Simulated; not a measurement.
**Rb on Ru(0001): change of the work function**

How does one ordered layer of Rb (fcc site) change the work function of Ru(0001), and what dipole does each adsorbate carry?

Main program and level: unnamed code; plane-wave DFT, PBE, built-in PAW.

## Step 1: Set-up

The cell holds 4 atoms: 4 Ru. Cell: a = 2.700 Å, b = 2.700 Å, c = 24.415 Å, α = 90.0°, β = 90.0°, γ = 60.0°. Vacuum lies along c.

## Step 2: The clean slab

The bare slab comes first, as the zero from which every change is counted. The two lowest layers are held at bulk places and the upper ones relax. The dipole correction removes the false field that a one-sided slab makes across the periodic vacuum, so each face gets a flat vacuum level of its own.

File input.yaml:

```yaml
crystal:
  lattice:
    - [2.7, 0.0, 0.0]
    - [1.35, 2.3382685902, 0.0]
    - [0.0, 0.0, 24.4152]
  atoms:
    - { symbol: Ru, position: [0.6666666667, 0.6666666667, 0.3686228251] }
    - { symbol: Ru, position: [0.0, 0.0, 0.4562076084] }
    - { symbol: Ru, position: [0.6666666667, 0.6666666667, 0.5437923916] }
    - { symbol: Ru, position: [0.0, 0.0, 0.6313771749] }
kpoints:
  mp_grid: { grid: [13, 13, 1] }
hamiltonian:
  xc: pbe
scf:
  occupations: { method: fermi_dirac, width: 0.1 }
  convergence: { dr2_threshold: 1.0e-08 }
efield:
  axis: 3
  dipole_correction: true
  ramp_position: 0.97
  ramp_width: 0.06
relax:
  f_tol: 0.02
  max_steps: 60
  constraints: [{ sites: [0, 1] }]
output:
  write_potential: true
  write_density: true
  volumetric_format: npy
```

On the command line:

```console
$ dft run input.yaml --threads 4 --pin off --max-ram 6144MiB --backend cpu --events-out ev --progress --plain --runs-dir out
```

Numbers of over 12 decimals in the logs are rounded to 6 here.

What it wrote:

```text
Engine: dft, aarch64-unknown-linux-gnu
Pseudopotentials: kind: paw
Pseudopotential: Ru, paw, valence charge 16, recommended cutoff 420 eV (normal), Ru.paw
Functional definition: PBE
  parameter kappa = 0.804
  parameter beta = 0.066725
  exchange = pbe_x(kappa = kappa, mu = beta*pi^2/3)
  correlation = pbe_c(beta = beta)
Crystal: 4 atoms, lattice volume = 154.141 Å³
Basis set: ecut = 420 eV, 3063 PW (Γ), exchange–correlation on 40×40×360 points (8 copies of the dense FFT grid, shifted against one another)
Bands: 39, of which v1, the nominal top of the filled ones, is band 32 counted from 1 (31 counted from 0)
Symmetry: 6 space group operations
k-points: 21 of 169 (time reversal used)
Non-local potential: Ru, projectors of the file, l = 0: 3, l = 1: 2, l = 2: 2, l = 3: 1
PAW form: soft (Blöchl's): semilocal exchange-correlation on the pseudo side does not see the compensation charge
PAW one-centre angular grid: Ru, 590 points (default); XC on 64 Gauss nodes
Initial density: superposition of atomic densities (neutral atoms: chi_scale 0, normalization atom), corrected by the library's trained network
Initial wavefunctions: pseudopotential atomic-orbital guess
Functional: x = pbe(κ = 0.804, μ = 0.219515), c = pbe(β = 0.066725)
SCF iter   1: F=—  HF=-23512.720402 eV  |F-HF|=—  |Δ(HF+E_count)|=         —  Δρ=7.21e-3  dr2=2.92e-1  ethr=1.77e-3  p=0.000 e·Å  D=2.55e-14 V/Å  ΔV_dip=-0.00 eV  dr2_dipole=1.56e-7  V_vac-E_F(+/−)=4.74/4.74 eV  ⟨swp⟩=7.6  Hψ=3643  notcnv=0
efield: sawtooth ramp at fractional position 0.9700 (set: `efield.ramp_position`, or a place that a band, a saddle search or an elastic batch's reference lends), width 0.0600; the density the first Hamiltonian is built on has a dipole p = 0.000 e·Å; the dipole correction subtracts the counter field D = 2.55e-14 V/Å, which shifts the + side's vacuum level by -0.00 eV against the − side's; the planar-averaged density in the ramp window peaks in size at 5.1e-6 e/Å³
preconditioner: auto → LDOS  [metal: Δε(μ)=0.017 eV  Ē_g=4.714 eV  σ=0.100 eV  W_gap=0.04  n_scr=18 (ndim 8)  ℏωp=16.9 eV  f_vac=0.584  D(μ)=4.86/eV (n_scr^D=18)  β→1.0]
SCF iter   2: F=—  HF=-23512.718035 eV  |F-HF|=—  |Δ(HF+E_count)|=   2.37e-3  Δρ=2.12e-3  dr2=1.05e-2  ethr=4.56e-4  p=0.000 e·Å  D=5.18e-6 V/Å  ΔV_dip=-0.00 eV  dr2_dipole=1.85e-9  V_vac-E_F(+/−)=4.99/4.99 eV  ⟨swp⟩=1.2  Hψ=993  notcnv=0
SCF iter   3: F=—  HF=-23512.716639 eV  |F-HF|=—  |Δ(HF+E_count)|=   1.40e-3  Δρ=6.12e-4  dr2=8.22e-4  ethr=1.63e-5  p=0.000 e·Å  D=1.15e-5 V/Å  ΔV_dip=-0.00 eV  dr2_dipole=2.12e-7  V_vac-E_F(+/−)=5.04/5.04 eV  ⟨swp⟩=2.3  Hψ=1371  notcnv=0
SCF iter   4: F=—  HF=-23512.716589 eV  |F-HF|=—  |Δ(HF+E_count)|=   5.01e-5  Δρ=1.81e-4  dr2=1.93e-4  ethr=1.28e-6  p=-0.000 e·Å  D=-3.23e-6 V/Å  ΔV_dip=0.00 eV  dr2_dipole=9.99e-8  V_vac-E_F(+/−)=5.06/5.06 eV  ⟨swp⟩=2.1  Hψ=1241  notcnv=0
SCF iter   5: F=—  HF=-23512.716567 eV  |F-HF|=—  |Δ(HF+E_count)|=   2.21e-5  Δρ=7.56e-5  dr2=1.96e-5  ethr=3.02e-7  p=0.000 e·Å  D=1.90e-6 V/Å  ΔV_dip=-0.00 eV  dr2_dipole=1.51e-9  V_vac-E_F(+/−)=5.07/5.07 eV  ⟨swp⟩=3.3  Hψ=1516  notcnv=0
SCF iter   6: F=—  HF=-23512.716562 eV  |F-HF|=—  |Δ(HF+E_count)|=   4.26e-6  Δρ=2.78e-5  dr2=1.72e-6  ethr=3.06e-8  p=-0.000 e·Å  D=-7.44e-7 V/Å  ΔV_dip=0.00 eV  dr2_dipole=8.01e-10  V_vac-E_F(+/−)=5.08/5.08 eV  ⟨swp⟩=2.2  Hψ=1233  notcnv=0
SCF iter   7: F=—  HF=-23512.716565 eV  |F-HF|=—  |Δ(HF+E_count)|=   2.24e-6  Δρ=9.74e-6  dr2=1.48e-7  ethr=2.69e-9  p=-0.000 e·Å  D=-5.67e-7 V/Å  ΔV_dip=0.00 eV  dr2_dipole=1.66e-15  V_vac-E_F(+/−)=5.08/5.08 eV  ⟨swp⟩=2.7  Hψ=1590  notcnv=0
SCF iter   8: F=—  HF=-23512.716565 eV  |F-HF|=—  |Δ(HF+E_count)|=   3.56e-7  Δρ=2.95e-6  dr2=1.13e-8  ethr=2.32e-10  p=-0.000 e·Å  D=-3.21e-8 V/Å  ΔV_dip=0.00 eV  dr2_dipole=4.96e-13  V_vac-E_F(+/−)=5.08/5.08 eV  ⟨swp⟩=2.7  Hψ=1360  notcnv=0
SCF iter   9: F=-23512.716565 eV  HF=-23512.716565 eV  |F-HF|=3.73e-9  |Δ(HF+E_count)|=   3.47e-8  Δρ=6.54e-7  dr2=8.31e-10  ethr=1.56e-11  p=-0.000 e·Å  D=-1.34e-7 V/Å  ΔV_dip=0.00 eV  dr2_dipole=8.80e-12  V_vac-E_F(+/−)=5.08/5.08 eV  ⟨swp⟩=10.1  Hψ=5953  notcnv=0
SCF 1 converged in 9 iterations: F = -23512.716565 eV  dr2 = 8.31e-10
  greatest PAW one-centre occupation: 0.998 electrons in one spin orbital (limit 2), on the Ru atom at site 3 (counted from 0), in its partial waves of l = 0
relax step   1: F+E_penalty+E_count = -23512.71656510 eV  Δ(F+E_penalty+E_count) = +0.000e0 eV  max|allowed force component| = 5.687e-1 eV/Å  Δτ_max = 0.0000 Å  (9 SCF iters, accepted)
Initial density: handed on by an earlier stage of this run
Initial wavefunctions: those handed on with the density
iter 1 solved again at ethr=3.28e-4 eV; its pass at ethr=3.10e-3 eV (dr2=2.10e-1 eV) is discarded
SCF iter   1: F=—  HF=-23512.734557 eV  |F-HF|=—  |Δ(HF+E_count)|=         —  Δρ=4.55e-3  dr2=1.86e-1  ethr=3.28e-4  p=-0.000 e·Å  D=-1.94e-8 V/Å  ΔV_dip=0.00 eV  dr2_dipole=5.81e-2  V_vac-E_F(+/−)=5.07/5.07 eV  ⟨swp⟩=1.4  Hψ=2543  notcnv=0
efield: sawtooth ramp at fractional position 0.9700 (set: `efield.ramp_position`, or a place that a band, a saddle search or an elastic batch's reference lends), width 0.0600; the density the first Hamiltonian is built on has a dipole p = -0.000 e·Å; the dipole correction subtracts the counter field D = -1.94e-8 V/Å, which shifts the + side's vacuum level by +0.00 eV against the − side's; the planar-averaged density in the ramp window peaks in size at 1.2e-6 e/Å³
preconditioner: auto → LDOS  [metal: Δε(μ)=0.006 eV  Ē_g=4.782 eV  σ=0.100 eV  W_gap=0.01  n_scr=18 (ndim 8)  ℏωp=16.9 eV  f_vac=0.589  D(μ)=4.90/eV (n_scr^D=18)  β→1.0]
SCF iter   2: F=—  HF=-23512.731295 eV  |F-HF|=—  |Δ(HF+E_count)|=   3.26e-3  Δρ=1.54e-3  dr2=8.45e-3  ethr=2.91e-4  p=0.001 e·Å  D=1.44e-3 V/Å  ΔV_dip=-0.04 eV  dr2_dipole=7.65e-4  V_vac-E_F(+/−)=5.02/5.06 eV  ⟨swp⟩=1.8  Hψ=925  notcnv=0
SCF iter   3: F=—  HF=-23512.731481 eV  |F-HF|=—  |Δ(HF+E_count)|=   1.87e-4  Δρ=1.65e-3  dr2=1.01e-2  ethr=1.32e-5  p=0.002 e·Å  D=1.86e-3 V/Å  ΔV_dip=-0.05 eV  dr2_dipole=1.82e-4  V_vac-E_F(+/−)=5.02/5.07 eV  ⟨swp⟩=3.0  Hψ=1759  notcnv=0
SCF iter   4: F=—  HF=-23512.729032 eV  |F-HF|=—  |Δ(HF+E_count)|=   2.45e-3  Δρ=2.70e-4  dr2=2.25e-4  ethr=1.32e-5  p=0.002 e·Å  D=1.79e-3 V/Å  ΔV_dip=-0.04 eV  dr2_dipole=1.54e-5  V_vac-E_F(+/−)=5.02/5.06 eV  ⟨swp⟩=2.4  Hψ=1265  notcnv=0
SCF iter   5: F=—  HF=-23512.728993 eV  |F-HF|=—  |Δ(HF+E_count)|=   3.96e-5  Δρ=6.50e-5  dr2=1.54e-5  ethr=3.52e-7  p=0.001 e·Å  D=1.73e-3 V/Å  ΔV_dip=-0.04 eV  dr2_dipole=4.01e-7  V_vac-E_F(+/−)=5.02/5.06 eV  ⟨swp⟩=3.1  Hψ=1621  notcnv=0
SCF iter   6: F=—  HF=-23512.728999 eV  |F-HF|=—  |Δ(HF+E_count)|=   6.53e-6  Δρ=2.77e-5  dr2=1.48e-6  ethr=2.41e-8  p=0.002 e·Å  D=1.76e-3 V/Å  ΔV_dip=-0.04 eV  dr2_dipole=2.32e-8  V_vac-E_F(+/−)=5.02/5.06 eV  ⟨swp⟩=2.4  Hψ=1313  notcnv=0
SCF iter   7: F=—  HF=-23512.729002 eV  |F-HF|=—  |Δ(HF+E_count)|=   3.19e-6  Δρ=7.78e-6  dr2=1.87e-7  ethr=2.32e-9  p=0.002 e·Å  D=1.79e-3 V/Å  ΔV_dip=-0.04 eV  dr2_dipole=5.92e-9  V_vac-E_F(+/−)=5.01/5.06 eV  ⟨swp⟩=3.0  Hψ=1554  notcnv=0
SCF iter   8: F=—  HF=-23512.729003 eV  |F-HF|=—  |Δ(HF+E_count)|=   1.33e-7  Δρ=2.85e-6  dr2=2.69e-8  ethr=2.92e-10  p=0.002 e·Å  D=1.79e-3 V/Å  ΔV_dip=-0.04 eV  dr2_dipole=6.14e-11  V_vac-E_F(+/−)=5.01/5.06 eV  ⟨swp⟩=2.4  Hψ=1322  notcnv=0
SCF iter   9: F=-23512.729003 eV  HF=-23512.729003 eV  |F-HF|=7.81e-9  |Δ(HF+E_count)|=   7.48e-8  Δρ=1.12e-6  dr2=3.65e-9  ethr=1.56e-11  p=0.002 e·Å  D=1.80e-3 V/Å  ΔV_dip=-0.04 eV  dr2_dipole=3.52e-10  V_vac-E_F(+/−)=5.01/5.06 eV  ⟨swp⟩=10.7  Hψ=6259  notcnv=0
SCF 2 converged in 9 iterations: F = -23512.729003 eV  dr2 = 3.65e-9
relax step   2: F+E_penalty+E_count = -23512.72900267 eV  Δ(F+E_penalty+E_count) = -1.244e-2 eV  max|allowed force component| = 2.629e-1 eV/Å  Δτ_max = 0.0691 Å  (9 SCF iters, accepted)
SCF iter   1: F=—  HF=-23512.733546 eV  |F-HF|=—  |Δ(HF+E_count)|=         —  Δρ=2.32e-3  dr2=4.65e-2  ethr=6.05e-4  p=0.002 e·Å  D=1.80e-3 V/Å  ΔV_dip=-0.04 eV  dr2_dipole=1.26e-2  V_vac-E_F(+/−)=5.02/5.06 eV  ⟨swp⟩=2.4  Hψ=1350  notcnv=0
efield: sawtooth ramp at fractional position 0.9700 (set: `efield.ramp_position`, or a place that a band, a saddle search or an elastic batch's reference lends), width 0.0600; the density the first Hamiltonian is built on has a dipole p = 0.002 e·Å; the dipole correction subtracts the counter field D = 1.80e-3 V/Å, which shifts the + side's vacuum level by -0.04 eV against the − side's; the planar-averaged density in the ramp window peaks in size at 1.5e-6 e/Å³
preconditioner: auto → LDOS  [metal: Δε(μ)=0.016 eV  Ē_g=4.749 eV  σ=0.100 eV  W_gap=0.04  n_scr=18 (ndim 8)  ℏωp=16.9 eV  f_vac=0.586  D(μ)=4.94/eV (n_scr^D=18)  β→1.0]
SCF iter   2: F=—  HF=-23512.732786 eV  |F-HF|=—  |Δ(HF+E_count)|=   7.59e-4  Δρ=7.23e-4  dr2=2.24e-3  ethr=7.27e-5  p=0.001 e·Å  D=1.69e-3 V/Å  ΔV_dip=-0.04 eV  dr2_dipole=5.51e-4  V_vac-E_F(+/−)=5.02/5.06 eV  ⟨swp⟩=1.2  Hψ=991  notcnv=0
SCF iter   3: F=—  HF=-23512.732652 eV  |F-HF|=—  |Δ(HF+E_count)|=   1.34e-4  Δρ=6.97e-4  dr2=1.49e-3  ethr=3.49e-6  p=0.001 e·Å  D=1.11e-3 V/Å  ΔV_dip=-0.03 eV  dr2_dipole=1.08e-4  V_vac-E_F(+/−)=5.03/5.06 eV  ⟨swp⟩=3.0  Hψ=1765  notcnv=0
SCF iter   4: F=—  HF=-23512.732353 eV  |F-HF|=—  |Δ(HF+E_count)|=   2.99e-4  Δρ=2.53e-4  dr2=1.97e-4  ethr=2.33e-6  p=0.001 e·Å  D=1.15e-3 V/Å  ΔV_dip=-0.03 eV  dr2_dipole=3.60e-5  V_vac-E_F(+/−)=5.03/5.06 eV  ⟨swp⟩=2.0  Hψ=1128  notcnv=0
SCF iter   5: F=—  HF=-23512.732327 eV  |F-HF|=—  |Δ(HF+E_count)|=   2.62e-5  Δρ=4.90e-5  dr2=9.79e-6  ethr=3.08e-7  p=0.001 e·Å  D=1.25e-3 V/Å  ΔV_dip=-0.03 eV  dr2_dipole=9.24e-7  V_vac-E_F(+/−)=5.03/5.06 eV  ⟨swp⟩=2.2  Hψ=1308  notcnv=0
SCF iter   6: F=—  HF=-23512.732330 eV  |F-HF|=—  |Δ(HF+E_count)|=   2.64e-6  Δρ=1.38e-5  dr2=4.37e-7  ethr=1.53e-8  p=0.001 e·Å  D=1.26e-3 V/Å  ΔV_dip=-0.03 eV  dr2_dipole=7.96e-9  V_vac-E_F(+/−)=5.03/5.06 eV  ⟨swp⟩=2.5  Hψ=1587  notcnv=0
SCF iter   7: F=—  HF=-23512.732330 eV  |F-HF|=—  |Δ(HF+E_count)|=   1.59e-7  Δρ=4.30e-6  dr2=5.39e-8  ethr=6.83e-10  p=0.001 e·Å  D=1.26e-3 V/Å  ΔV_dip=-0.03 eV  dr2_dipole=8.03e-9  V_vac-E_F(+/−)=5.03/5.06 eV  ⟨swp⟩=2.8  Hψ=1598  notcnv=0
SCF iter   8: F=-23512.732330 eV  HF=-23512.732330 eV  |F-HF|=9.01e-9  |Δ(HF+E_count)|=   4.33e-8  Δρ=1.41e-6  dr2=7.26e-9  ethr=1.56e-11  p=0.001 e·Å  D=1.26e-3 V/Å  ΔV_dip=-0.03 eV  dr2_dipole=1.67e-10  V_vac-E_F(+/−)=5.03/5.06 eV  ⟨swp⟩=11.0  Hψ=6401  notcnv=0
SCF 3 converged in 8 iterations: F = -23512.732330 eV  dr2 = 7.26e-9
relax step   3: F+E_penalty+E_count = -23512.73233009 eV  Δ(F+E_penalty+E_count) = -3.327e-3 eV  max|allowed force component| = 1.603e-2 eV/Å  Δτ_max = 0.0311 Å  (8 SCF iters, accepted)
NSCF: frozen V_eff on 21 k-points
the band table was solved once a step of the walk had ended and its energy, with any forces and stress, was formed, with the checks that follow a solve (3586 applications of the Hamiltonian). They found nothing against the state; the energy, forces and stress were not computed again (output.eigenvalues in the input reference)
WARN: The input density's exchange-correlation potential varies sharply where the density is thin. Do not read a vacuum level from v_tot or v_xc, or from such a field of the output density. On a cell that repeats whose density bears no net charge and no dipole along the vacuum's axis use v_es (v_loc + v_h of the components); under efield.dipole_correction with no amplitude use v_es + v_field, which holds any external [...]
SCF converged after 8 iterations
Free energy (F): -23512.732330 eV
Harris-Foulkes:  -23512.732330 eV  (|F-HF|=9.01e-9)
Internal energy: -23512.571401 eV  (E = F + TS)
E sigma→0 (E₀):  -23512.651866 eV
Entropy (-TS):   -0.160929 eV (-40.232 meV/atom)
Fermi energy:    5.082698 eV
Dipole field:    D = 0.001282 V/Å  (p = 0.001092 e·Å, saw-weighted, corrected)
Work function:   Φ+ = 5.0297 eV   Φ− = 5.0610 eV
Levels:          The Fermi level and band energies are counted from a zero that moves with the ramp; work functions are not
--- Per-component energies (eV) ---
  E_band       = -1381.779935
  E_kinetic    = 2053.729411
  E_local      = -108503.049073  (includes V_loc(G=0)·N_el)
  E_nonlocal   = 1374.272101
  E_hartree    = 52766.973264
  E_xc         = -759.275095
  E_vxc        = -952.836403  (∫ρ·V_xc dr)
  E_paw        = -13843.631280  (= ΣΔE_a)
  E_vpaw       = -887.854999  (= ΣTr[D̂ρ^β])
  E_aug_tail   = -0.000771  (compensation charges beyond the density's cutoff)
  E_efield     = 0.000001  (sawtooth field / dipole correction)
  E_vefield    = 0.000354  (∫n·V_field dr)
  E_ewald      = 43398.410042
  E_smearing   = -0.160929  (= −TS)
  E_closure    = -0.000000  (closes the sum)
  Σ components = -23512.732330   (vs F -23512.732330, Δ=0.00e0)
--- Forces (eV/Å), atoms counted from 1 ---
  atom   1  Ru     0.00000000     0.00000000     0.52167269
  atom   2  Ru    -0.00000000     0.00000000    -0.50687221
  atom   3  Ru    -0.00000000    -0.00000000    -0.01602512
  atom   4  Ru    -0.00000000    -0.00000000     0.00121752
  max |Σ_I F_I| component: 7.11e-6 eV/Å
--- Band table (eV; the first three rows and the last of 21) ---
  k-point 0: bands = [... 28 lower, 3.1048, 3.1048, 3.3074, 4.2667, 4.2667, 5.1722, 5.2424, 5.2424, ... 3 higher]
  k-point 1: bands = [... 28 lower, 3.1072, 3.2475, 3.3708, 4.1224, 4.2142, 4.7442, 5.0216, 5.1917, ... 3 higher]
  k-point 2: bands = [... 28 lower, 3.2440, 3.4232, 3.6628, 3.6911, 4.1403, 4.2651, 4.7995, 5.1010, ... 3 higher]
  k-point 20: bands = [... 28 lower, 3.1763, 3.8359, 4.4677, 5.6416, 5.6738, 5.8513, 6.2428, 6.4258, ... 3 higher]
--- Relaxed structure (3 steps of the walk, 3 accepted, 0 SCFs on fresh bases) ---
  F+E_penalty+E_count = -23512.73233009 eV   max|allowed force component| = 1.603e-2 eV/Å
  atoms:
    - { symbol: Ru, position: [0.666667, 0.666667, 0.3686228251] }
    - { symbol: Ru, position: [0.0, 0.0, 0.456208] }
    - { symbol: Ru, position: [0.666667, 0.666667, 0.544645] }
    - { symbol: Ru, position: [-1.5625777515355383e-18, 0, 0.629821] }
```

Run time: 10 s. Hardware: 4 threads of Arm Neoverse V1, shared host; peak memory 0.47 GiB.

Relaxation path:

```csv
step,energy less that of the first step (eV),largest force component (eV/Å)
1,0.0000,0.5687
2,-0.0124,0.2629
3,-0.0158,0.0160
```

Forces are held to the 6 operations that the run works with; a distortion that breaks them can't arise in this run.

The atoms that moved most (Å):

| atom | dx | dy | dz | length |
| --- | --- | --- | --- | --- |
| Ru4 | 0.000 | 0.000 | -0.038 | 0.038 |
| Ru3 | 0.000 | 0.000 | 0.021 | 0.021 |

Final coordinates:

```cif
data_structure
_symmetry_space_group_name_H-M 'P 1'
_symmetry_Int_Tables_number 1
_cell_length_a 2.7000
_cell_length_b 2.7000
_cell_length_c 24.4152
_cell_angle_alpha 90.000
_cell_angle_beta 90.000
_cell_angle_gamma 60.000
_cell_volume 154.14
loop_
_atom_site_label
_atom_site_type_symbol
_atom_site_fract_x
_atom_site_fract_y
_atom_site_fract_z
_atom_site_occupancy
Ru1 Ru 0.66667 0.66667 0.36862 1
Ru2 Ru 0.00000 0.00000 0.45621 1
Ru3 Ru 0.66667 0.66667 0.54465 1
Ru4 Ru 0.00000 0.00000 0.62982 1
```

This step gave:

| Quantity | Value |
| --- | --- |
| energy at zero smearing | -23512.6519 eV |
| work function, upper face | 5.030 eV |
| work function, lower face | 5.061 eV |
| dipole along the normal | 0.001092 e·Å |
| step between the vacuum levels | -0.03131 eV |

Running mean over 2.138 Å of the planar mean; the ramp of the sawtooth is left out. Table of electron's electrostatic potential energy less the Fermi level by z:

```
z (Å)  electron's electrostatic potential energy less the Fermi level (eV)
  3.0                                                                 5.06
  3.5                                                                 5.06
  4.0                                                                 5.06
  4.5                                                                 5.06
  5.0                                                                 5.05
  5.5                                                                 5.03
  6.0                                                                 4.97
  6.5                                                                 4.74
  7.0                                                                 3.92
  7.5                                                                0.726
  8.0                                                                -6.29
  8.5                                                                -12.4
  9.0                                                                -14.3
  9.5                                                                -14.5
 10.0                                                                -14.7
 10.5                                                                -14.7
 11.0                                                                -14.8
 11.5                                                                -14.8
 12.0                                                                -14.6
 12.5                                                                -14.6
 13.0                                                                -14.9
 13.5                                                                -15.0
 14.0                                                                -15.5
 14.5                                                                -15.5
 15.0                                                                -14.9
 15.5                                                                -14.2
 16.0                                                                -11.4
 16.5                                                                -4.44
 17.0                                                                 1.86
 17.5                                                                 4.20
 18.0                                                                 4.79
 18.5                                                                 4.96
 19.0                                                                 5.01
 19.5                                                                 5.02
 20.0                                                                 5.03
 20.5                                                                 5.03
 21.0                                                                 5.03
```

The relaxation took 3 steps and lowered the energy by 0.016 eV; the largest force on the free atoms ends at 0.016 eV/Å.

The work function of the upper face is 5.03 eV.

(Part 1 of 4 ends here.)

[Logs are printed without paths, hosts, clocks, repeated set-up lines and the standing remarks that a program may print on its own settings, such as how far it seeks lower states.]

[Hosts, paths, dates, database ids (printed as entryN), source tags and the programs' standing remarks are cut or masked in the printed files.]

[Maps of the electrostatic potential energy from the program leave out the sawtooth potential of an applied field or a dipole correction, so their vacuum need not be flat; planar profiles and work functions include it.]
